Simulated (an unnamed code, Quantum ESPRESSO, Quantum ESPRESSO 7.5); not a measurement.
# Gate doping of W2CO2 MXene, 1 layer

How rigid are the bands of W2CO2 MXene, 1 layer under field-effect doping?

Method: plane-wave DFT, PBE, GBRV ultrasoft pseudopotentials (geometry by the unnamed code with PAW datasets; geometry under PBE), in Quantum ESPRESSO 7.5.

## 1. Set-up

The cell holds 5 atoms: 2 O, 2 W and 1 C. Its edges and angles: a = 3.125 Å, b = 3.125 Å, c = 26.684 Å, α = 90.0°, β = 90.0°, γ = 120.0°. It derives from W2CO2. Vacuum lies along c.

Coordinates:

```cif
data_structure
_symmetry_space_group_name_H-M 'P 1'
_symmetry_Int_Tables_number 1
_cell_length_a 3.1254
_cell_length_b 3.1254
_cell_length_c 26.6844
_cell_angle_alpha 90.000
_cell_angle_beta 90.000
_cell_angle_gamma 120.000
_cell_volume 225.74
loop_
_atom_site_label
_atom_site_type_symbol
_atom_site_fract_x
_atom_site_fract_y
_atom_site_fract_z
_atom_site_occupancy
O1 O 0.33333 0.66667 0.41223 1
W2 W 0.66667 0.33333 0.45379 1
C3 C 0.00000 0.00000 0.50000 1
W4 W 0.33333 0.66667 0.54621 1
O5 O 0.66667 0.33333 0.58777 1
```

## 2. Relaxation with the unnamed code

A relaxation in the unnamed code fixes the structure of this slab for the runs on it.

The input, input.yaml:

```yaml
crystal:
  lattice:
    - [3.125408, 0.0, 0.0]
    - [-1.562704, 2.7066827252, 0.0]
    - [0.0, 0.0, 26.6843915819]
  atoms:
    - { symbol: O, position: [0.3333333333, 0.6666666667, 0.4122259998] }
    - { symbol: W, position: [0.6666666667, 0.3333333333, 0.4537856156] }
    - { symbol: C, position: [0.0, 0.0, 0.5] }
    - { symbol: W, position: [0.3333333333, 0.6666666667, 0.5462143844] }
    - { symbol: O, position: [0.6666666667, 0.3333333333, 0.5877740002] }
kpoints:
  mp_grid: { grid: [12, 12, 1] }
hamiltonian:
  xc: pbe
scf:
  occupations: { method: fermi_dirac, width: 0.05 }
  convergence: { dr2_threshold: 1.0e-08 }
efield:
  axis: 3
  dipole_correction: true
  ramp_position: 0.97
  ramp_width: 0.04
relax:
  f_tol: 0.01
  cell: { fix: [c, alpha, beta] }
output:
  write_potential: true
  write_density: true
  volumetric_format: npy
```

The run is started by

```
$ dft run input.yaml --threads 4 --pin off --max-ram 8192MiB --backend cpu --events-out ev --progress --plain --runs-dir out
```

Numbers of over 12 decimals in the logs are rounded to 6 here.

Output:

```text
Warning: relax.cell: scf.convergence.dr2_threshold = 1e-8 eV is looser than the 5e-10 eV advised for a relaxation that steers and ends on the stress (1e-10 eV for each atom of the cell: 5). What an SCF threshold leaves in a stress goes as its square root, and in the free energy as the threshold itself, and one threshold admits the most on a small cell: [figures from the program's tests cut] Set scf.convergence.dr2_threshold to 5e-10 eV or tighter. The threshold is an SCF's pass mark: one that does not reach it within its budget of iterations ends unconverged, or closes short of it on a stop that the run arms, and scf.convergence.dr2_threshold's page says what that costs each kind of run
Engine: dft, aarch64-unknown-linux-gnu
Pseudopotentials: kind: paw
Pseudopotential: O, paw, valence charge 6, recommended cutoff 420 eV (normal), O.paw
Pseudopotential: W, paw, valence charge 14, recommended cutoff 420 eV (normal), W.paw
Pseudopotential: C, paw, valence charge 4, recommended cutoff 420 eV (normal), C.paw
Functional definition: PBE
  parameter kappa = 0.804
  parameter beta = 0.066725
  exchange = pbe_x(kappa = kappa, mu = beta*pi^2/3)
  correlation = pbe_c(beta = beta)
Crystal: 5 atoms, lattice volume = 225.736 Å³
Basis set: ecut = 420 eV, 4361 PW (Γ), exchange–correlation on 48×48×360 points (8 copies of the dense FFT grid, shifted against one another)
Bands: 27, of which v1, the nominal top of the filled ones, is band 22 counted from 1 (21 counted from 0)
Symmetry: 6 space group operations
k-points: 19 of 144 (time reversal used)
Non-local potential: O, projectors of the file, l = 0: 2, l = 1: 2, l = 2: 1
Non-local potential: W, projectors of the file, l = 0: 3, l = 1: 2, l = 2: 2, l = 3: 1
Non-local potential: C, projectors of the file, l = 0: 2, l = 1: 2, l = 2: 1
PAW form: soft (Blöchl's): semilocal exchange-correlation on the pseudo side does not see the compensation charge
PAW one-centre angular grid: O, 110 points (default); XC on 64 Gauss nodes
PAW one-centre angular grid: W, 590 points (default); XC on 64 Gauss nodes
PAW one-centre angular grid: C, 110 points (default); XC on 64 Gauss nodes
Initial density: superposition of atomic densities (neutral atoms: chi_scale 0, normalization atom), corrected by the library's trained network
Initial wavefunctions: pseudopotential atomic-orbital guess
Functional: x = pbe(κ = 0.804, μ = 0.219515), c = pbe(β = 0.066725)
SCF iter   1: F=—  HF=-22154.357814 eV  |F-HF|=—  |Δ(HF+E_count)|=         —  Δρ=5.11e-3  dr2=8.37e-2  ethr=1.77e-3  p=0.000 e·Å  D=2.32e-6 V/Å  ΔV_dip=-0.00 eV  dr2_dipole=2.31e-8  V_vac-E_F(+/−)=5.73/5.73 eV  ⟨swp⟩=9.7  Hψ=3089  notcnv=0
efield: sawtooth ramp at fractional position 0.9700 (set: `efield.ramp_position`, or a place that a band, a saddle search or an elastic batch's reference lends), width 0.0400; the density the first Hamiltonian is built on has a dipole p = 0.000 e·Å; the dipole correction subtracts the counter field D = 2.32e-6 V/Å, which shifts the + side's vacuum level by -0.00 eV against the − side's; the planar-averaged density in the ramp window peaks in size at 3.6e-6 e/Å³
preconditioner: auto → LDOS  [metal: Δε(μ)=0.027 eV  Ē_g=9.011 eV  σ=0.050 eV  W_gap=0.14  n_scr=16 (ndim 8)  ℏωp=13.1 eV  f_vac=0.726  D(μ)=3.68/eV (n_scr^D=14)  β→1.0]
SCF iter   2: F=—  HF=-22154.346849 eV  |F-HF|=—  |Δ(HF+E_count)|=   1.10e-2  Δρ=2.88e-3  dr2=1.51e-2  ethr=1.90e-4  p=0.000 e·Å  D=1.52e-5 V/Å  ΔV_dip=-0.00 eV  dr2_dipole=3.20e-8  V_vac-E_F(+/−)=5.36/5.36 eV  ⟨swp⟩=3.3  Hψ=1129  notcnv=0
SCF iter   3: F=—  HF=-22154.344813 eV  |F-HF|=—  |Δ(HF+E_count)|=   2.04e-3  Δρ=1.04e-3  dr2=1.93e-3  ethr=3.42e-5  p=0.000 e·Å  D=9.58e-6 V/Å  ΔV_dip=-0.00 eV  dr2_dipole=2.00e-9  V_vac-E_F(+/−)=5.44/5.44 eV  ⟨swp⟩=2.9  Hψ=1217  notcnv=0
SCF iter   4: F=—  HF=-22154.344476 eV  |F-HF|=—  |Δ(HF+E_count)|=   3.37e-4  Δρ=1.42e-4  dr2=6.95e-5  ethr=4.38e-6  p=0.000 e·Å  D=3.95e-6 V/Å  ΔV_dip=-0.00 eV  dr2_dipole=5.70e-10  V_vac-E_F(+/−)=5.42/5.42 eV  ⟨swp⟩=2.0  Hψ=779  notcnv=0
SCF iter   5: F=—  HF=-22154.344510 eV  |F-HF|=—  |Δ(HF+E_count)|=   3.42e-5  Δρ=4.32e-5  dr2=3.22e-6  ethr=1.58e-7  p=0.000 e·Å  D=2.42e-6 V/Å  ΔV_dip=-0.00 eV  dr2_dipole=2.55e-10  V_vac-E_F(+/−)=5.41/5.41 eV  ⟨swp⟩=3.1  Hψ=1030  notcnv=0
SCF iter   6: F=—  HF=-22154.344403 eV  |F-HF|=—  |Δ(HF+E_count)|=   1.07e-4  Δρ=9.92e-6  dr2=1.66e-7  ethr=7.32e-9  p=0.000 e·Å  D=2.57e-6 V/Å  ΔV_dip=-0.00 eV  dr2_dipole=5.70e-11  V_vac-E_F(+/−)=5.41/5.41 eV  ⟨swp⟩=2.2  Hψ=941  notcnv=0
SCF iter   7: F=-22154.344404 eV  HF=-22154.344403 eV  |F-HF|=8.61e-8  |Δ(HF+E_count)|=   7.92e-7  Δρ=2.08e-6  dr2=7.52e-9  ethr=2.27e-11  p=0.000 e·Å  D=2.93e-6 V/Å  ΔV_dip=-0.00 eV  dr2_dipole=1.04e-11  V_vac-E_F(+/−)=5.41/5.41 eV  ⟨swp⟩=10.1  Hψ=4936  notcnv=0
SCF 1 converged in 7 iterations: F = -22154.344404 eV  dr2 = 7.52e-9
  greatest PAW one-centre occupation: 1.000 electrons in one spin orbital (limit 2), on the W atom at site 1 (counted from 0), in its partial waves of l = 0
relax step   1: F+E_penalty+E_count = -22154.34440358 eV  Δ(F+E_penalty+E_count) = +0.000e0 eV  max|allowed force component| = 2.448e0 eV/Å  Δτ_max = 0.0000 Å  P = -3.728 GPa  Ω = 225.736 Å³  fix = [c, alpha, beta]  reactions: c -4.644 GPa  (7 SCF iters, accepted)
Crystal: 5 atoms, lattice volume = 224.635 Å³
Initial density: handed on by an earlier stage of this run
Initial wavefunctions: those handed on with the density
iter 1 solved again at ethr=9.39e-4 eV; its pass at ethr=3.10e-3 eV (dr2=4.13e-1 eV) is discarded
SCF iter   1: F=—  HF=-22154.700972 eV  |F-HF|=—  |Δ(HF+E_count)|=         —  Δρ=1.77e-2  dr2=4.18e-1  ethr=9.39e-4  p=-0.000 e·Å  D=-1.14e-6 V/Å  ΔV_dip=0.00 eV  dr2_dipole=1.97e-10  V_vac-E_F(+/−)=6.25/6.25 eV  ⟨swp⟩=1.3  Hψ=4206  notcnv=0
efield: sawtooth ramp at fractional position 0.9700 (set: `efield.ramp_position`, or a place that a band, a saddle search or an elastic batch's reference lends), width 0.0400; the density the first Hamiltonian is built on has a dipole p = -0.000 e·Å; the dipole correction subtracts the counter field D = -1.14e-6 V/Å, which shifts the + side's vacuum level by +0.00 eV against the − side's; the planar-averaged density in the ramp window peaks in size at 1.8e-6 e/Å³
preconditioner: auto → LDOS  [insulator: Δε(μ)=0.135 eV  Ē_g=9.637 eV  σ=0.050 eV  W_gap=0.51  n_scr=16 (ndim 8)  ℏωp=13.1 eV  f_vac=0.744  D(μ)=1.49/eV (n_scr^D=8)  ε∞_Penn≈2.9  β→1.0]
[...]
SCF 3 converged in 8 iterations: F = -22154.748002 eV  dr2 = 6.44e-10
relax step   3: F+E_penalty+E_count = -22154.74800192 eV  Δ(F+E_penalty+E_count) = -1.203e-1 eV  max|allowed force component| = 1.057e0 eV/Å  Δτ_max = 0.1373 Å  P = -0.576 GPa  Ω = 220.935 Å³  energy of the carried Pulay correction = +4.464e-3 eV  fix = [c, alpha, beta]  reactions: c -2.088 GPa  (8 SCF iters, accepted)
[...]
relax step   4: F+E_penalty+E_count = -22154.79730571 eV  Δ(F+E_penalty+E_count) = -4.930e-2 eV  max|allowed force component| = 2.136e-1 eV/Å  Δτ_max = 0.0458 Å  P = -0.107 GPa  Ω = 223.601 Å³  energy of the carried Pulay correction = +1.974e-3 eV  fix = [c, alpha, beta]  reactions: c -0.287 GPa  (7 SCF iters, accepted)
[...]
relax step   5: F+E_penalty+E_count = -22154.79708863 eV  Δ(F+E_penalty+E_count) = +2.171e-4 eV  max|allowed force component| = 1.671e-1 eV/Å  Δτ_max = 0.0081 Å  P = -0.130 GPa  Ω = 223.857 Å³  energy of the carried Pulay correction = +1.736e-3 eV  fix = [c, alpha, beta]  reactions: c -0.163 GPa  (6 SCF iters, accepted)
[...]
relax step   6: F+E_penalty+E_count = -22154.79832769 eV  Δ(F+E_penalty+E_count) = -1.239e-3 eV  max|allowed force component| = 5.197e-3 eV/Å  Δτ_max = 0.0076 Å  P = +0.006 GPa  Ω = 223.866 Å³  energy of the carried Pulay correction = +1.728e-3 eV  fix = [c, alpha, beta]  reactions: c +0.021 GPa  (6 SCF iters, accepted)
Initial wavefunctions: pseudopotential atomic-orbital guess (no wavefunctions were taken with the density)
iter 1 solved again at ethr=4.81e-7 eV; its pass at ethr=3.10e-3 eV (dr2=2.12e-4 eV) is discarded
SCF iter   1: F=—  HF=-22154.796814 eV  |F-HF|=—  |Δ(HF+E_count)|=         —  Δρ=3.36e-5  dr2=3.93e-7  ethr=4.81e-7  p=-0.000 e·Å  D=-1.67e-6 V/Å  ΔV_dip=0.00 eV  dr2_dipole=1.10e-14  V_vac-E_F(+/−)=5.83/5.83 eV  ⟨swp⟩=4.1  Hψ=4850  notcnv=0
efield: sawtooth ramp at fractional position 0.9700 (set: `efield.ramp_position`, or a place that a band, a saddle search or an elastic batch's reference lends), width 0.0400; the density the first Hamiltonian is built on has a dipole p = -0.000 e·Å; the dipole correction subtracts the counter field D = -1.67e-6 V/Å, which shifts the + side's vacuum level by +0.00 eV against the − side's; the planar-averaged density in the ramp window peaks in size at 4.1e-6 e/Å³
preconditioner: auto → LDOS  [insulator: Δε(μ)=0.232 eV  Ē_g=9.321 eV  σ=0.050 eV  W_gap=0.62  n_scr=16 (ndim 8)  ℏωp=13.1 eV  f_vac=0.733  D(μ)=1.30/eV (n_scr^D=8)  ε∞_Penn≈3.0  β→1.0]
SCF iter   2: F=—  HF=-22154.796692 eV  |F-HF|=—  |Δ(HF+E_count)|=   1.22e-4  Δρ=1.78e-5  dr2=5.43e-7  ethr=8.94e-10  p=-0.000 e·Å  D=-1.75e-6 V/Å  ΔV_dip=0.00 eV  dr2_dipole=1.31e-13  V_vac-E_F(+/−)=5.83/5.83 eV  ⟨swp⟩=4.4  Hψ=1546  notcnv=0
SCF iter   3: F=—  HF=-22154.796692 eV  |F-HF|=—  |Δ(HF+E_count)|=   9.15e-8  Δρ=6.23e-6  dr2=7.62e-8  ethr=8.94e-10  p=-0.000 e·Å  D=-1.69e-6 V/Å  ΔV_dip=0.00 eV  dr2_dipole=9.72e-15  V_vac-E_F(+/−)=5.83/5.83 eV  ⟨swp⟩=2.1  Hψ=783  notcnv=0
SCF iter   4: F=-22154.796692 eV  HF=-22154.796692 eV  |F-HF|=1.82e-9  |Δ(HF+E_count)|=   2.30e-8  Δρ=1.35e-6  dr2=3.16e-9  ethr=2.27e-11  p=-0.000 e·Å  D=-1.65e-6 V/Å  ΔV_dip=0.00 eV  dr2_dipole=5.27e-14  V_vac-E_F(+/−)=5.83/5.83 eV  ⟨swp⟩=13.1  Hψ=4939  notcnv=0
SCF 7 converged in 4 iterations: F = -22154.796692 eV  dr2 = 3.16e-9
relax step   7: F+E_penalty+E_count = -22154.79669192 eV  Δ(F+E_penalty+E_count) = +1.636e-3 eV  max|allowed force component| = 5.094e-3 eV/Å  Δτ_max = 0.0000 Å  P = -0.005 GPa  Ω = 223.866 Å³  fix = [c, alpha, beta]  reactions: c +0.016 GPa  stress off target by 1.53e-2 GPa on what of the cell is left free  SCF on the basis re-selected at this cell (its energy is not comparable with the rows above)  (4 SCF iters)
basis re-selected at this cell: Δ(F+E_penalty+E_count) = +1.636e-3 eV, ΔP = -0.011 GPa vs the last step (what re-selecting the basis moved, of the pressure what is left beyond the Pulay correction that the steps carried, after the strain that the cell walked since its last selection, with what the two solves' SCF thresholds leave and, on support functions, any second-order correction that the steps lacked; it is no m [...]
WARN: The output density's exchange-correlation potential varies sharply where the density is thin. Do not read a vacuum level from v_tot or v_xc, or from such a field of the output density. On a cell that repeats whose density bears no net charge and no dipole along the vacuum's axis use v_es (v_loc + v_h of the components); under efield.dipole_correction with no amplitude use v_es + v_field, which holds any externa [...]
SCF converged after 4 iterations
Free energy (F): -22154.796692 eV
Harris-Foulkes:  -22154.796692 eV  (|F-HF|=1.82e-9)
Internal energy: -22154.785846 eV  (E = F + TS)
E sigma→0 (E₀):  -22154.791269 eV
Entropy (-TS):   -0.010846 eV (-2.169 meV/atom)
Fermi energy:    -0.252430 eV
Dipole field:    D = -0.000002 V/Å  (p = -0.000002 e·Å, saw-weighted, corrected)
Work function:   Φ+ = 5.8298 eV   Φ− = 5.8298 eV
Levels:          The Fermi level and band energies are counted from a zero that moves with the ramp; work functions are not
--- Per-component energies (eV) ---
  E_band       = -1008.221721
  E_kinetic    = 1341.834275
  E_local      = -61578.828038  (includes V_loc(G=0)·N_el)
  E_nonlocal   = 121.807915
  E_hartree    = 30079.713955
  E_xc         = -729.985735
  E_vxc        = -726.022800  (∫ρ·V_xc dr)
  E_paw        = -17538.919384  (= ΣΔE_a)
  E_vpaw       = -326.451561  (= ΣTr[D̂ρ^β])
  E_aug_tail   = 0.004694  (compensation charges beyond the density's cutoff)
  E_efield     = 0.000000  (sawtooth field / dipole correction)
  E_vefield    = 0.000023  (∫n·V_field dr)
  E_ewald      = 26149.586472
  E_smearing   = -0.010846  (= −TS)
  E_closure    = 0.000000  (closes the sum)
  Σ components = -22154.796692   (vs F -22154.796692, Δ=0.00e0)
--- Forces (eV/Å), atoms counted from 1 ---
  atom   1  O      0.00000000     0.00000000    -0.00509295
  atom   2  W     -0.00000000    -0.00000000    -0.00057390
  atom   3  C     -0.00000000     0.00000000     0.00000161
  atom   4  W      0.00000000     0.00000000     0.00057196
  atom   5  O     -0.00000000    -0.00000000     0.00509377
  max |Σ_I F_I| component: 4.97e-7 eV/Å
--- Stress (GPa, compression-positive) ---
       -0.015325       0.000000       0.000000
        0.000000      -0.015325      -0.000000
        0.000000      -0.000000       0.016399
  P = ⅓ Tr σ = -0.0048 GPa (-0.048 kbar)
--- Band table (eV; the first three rows and the last of 19) ---
  k-point 0: bands = [... 18 lower, -3.1092, -3.1092, -2.8605, -2.8605, -1.0697, 0.4099, 0.4099, 1.1530, ... 1 higher]
  k-point 1: bands = [... 18 lower, -3.7590, -3.0771, -2.4670, -2.1995, -0.9751, 0.5105, 0.5214, 1.2984, ... 1 higher]
  k-point 2: bands = [... 18 lower, -4.3207, -3.1911, -2.5071, -1.5646, -0.5590, 0.6803, 0.8997, 1.6485, ... 1 higher]
  k-point 18: bands = [... 18 lower, -4.8287, -4.8287, -0.9860, -0.8950, -0.8950, 1.5560, 1.5560, 2.2584, ... 1 higher]
--- Relaxed structure (6 steps of the walk, 6 accepted, 1 SCFs on fresh bases) ---
  F+E_penalty+E_count = -22154.79669192 eV   max|allowed force component| = 5.094e-3 eV/Å   (the final SCF, on the basis selected at the relaxed cell)
  cell:  # Å, volume = 223.8656 Å³
    - [3.112431, 0.0, 0]
    - [-1.556216, 2.695444, 0]
    - [0, 0, 26.6843915819]
  atoms:
    - { symbol: O, position: [0.333333, 0.666667, 0.416100] }
    - { symbol: W, position: [0.666667, 0.333333, 0.458617] }
    - { symbol: C, position: [0, 0, 0.500000] }
    - { symbol: W, position: [0.333333, 0.666667, 0.541383] }
    - { symbol: O, position: [0.666667, 0.333333, 0.583900] }
```

Run time: 16 s. Hardware: 4 threads of Arm Neoverse V2, shared host; peak memory 0.55 GiB.

Step by step:

```
step  energy less that of the first step (eV)  largest force component (eV/Å)  pressure (GPa)  volume (Å³)
   1                                   0.0000                          2.4478           -3.73       225.74
   2                                  -0.2833                          2.0647            2.78       224.64
   3                                  -0.4036                          1.0573           -0.58       220.94
   4                                  -0.4529                          0.2136           -0.11       223.60
   5                                  -0.4527                          0.1671           -0.13       223.86
   6                                  -0.4539                          0.0052            0.01       223.87
  7*                                  -0.4523                          0.0051            0.00       223.87
```

Relaxation steps marked * repeat the geometry before them on a plane-wave basis chosen anew for their cell, so energy and pressure can jump there.

```
cell as run  before  after  change
      a (Å)   3.125  3.112  -0.4 %
      b (Å)   3.125  3.112  -0.4 %
```

The atoms that moved most (Å, along periodic axes as changes of fractional coordinates times the final cell, across vacuum about the mean position):

```
atom     dx     dy      dz  length
  W2  0.000  0.000   0.129   0.129
  W4  0.000  0.000  -0.129   0.129
  O5  0.000  0.000  -0.103   0.103
  O1  0.000  0.000   0.103   0.103
```

Final coordinates:

```xyz
5
Lattice="3.1124 0.0000 0.0000 -1.5562 2.6954 0.0000 0.0000 0.0000 26.6844" Properties=species:S:1:pos:R:3
O     0.0000    1.7970   11.1034
W     1.5562    0.8985   12.2379
C     0.0000    0.0000   13.3422
W     0.0000    1.7970   14.4465
O     1.5562    0.8985   15.5810
```

Read from the output:

- free energy: -22154.7967 eV
- energy at zero smearing: -22154.7913 eV
- smearing term TS: 0.01085 eV
- Fermi energy: -0.2524 eV
- symmetry operations: 6
- work function of the upper face: 5.830 eV
- work function of the lower face: 5.830 eV
- dipole along the normal: -2.40e-6 e·Å

(Part 1 of 8 ends here.)

[Logs are printed without paths, hosts, clocks, repeated set-up lines and the standing remarks that a program may print on its own settings, such as how far it seeks lower states.]

[Hosts, paths, dates, database ids (printed as entryN), source tags and the programs' standing remarks are cut or masked in the printed files.]

[Maps of the electrostatic potential energy from the unnamed code leave out the sawtooth potential of an applied field or a dipole correction, so their vacuum need not be flat; planar profiles and work functions include it.]
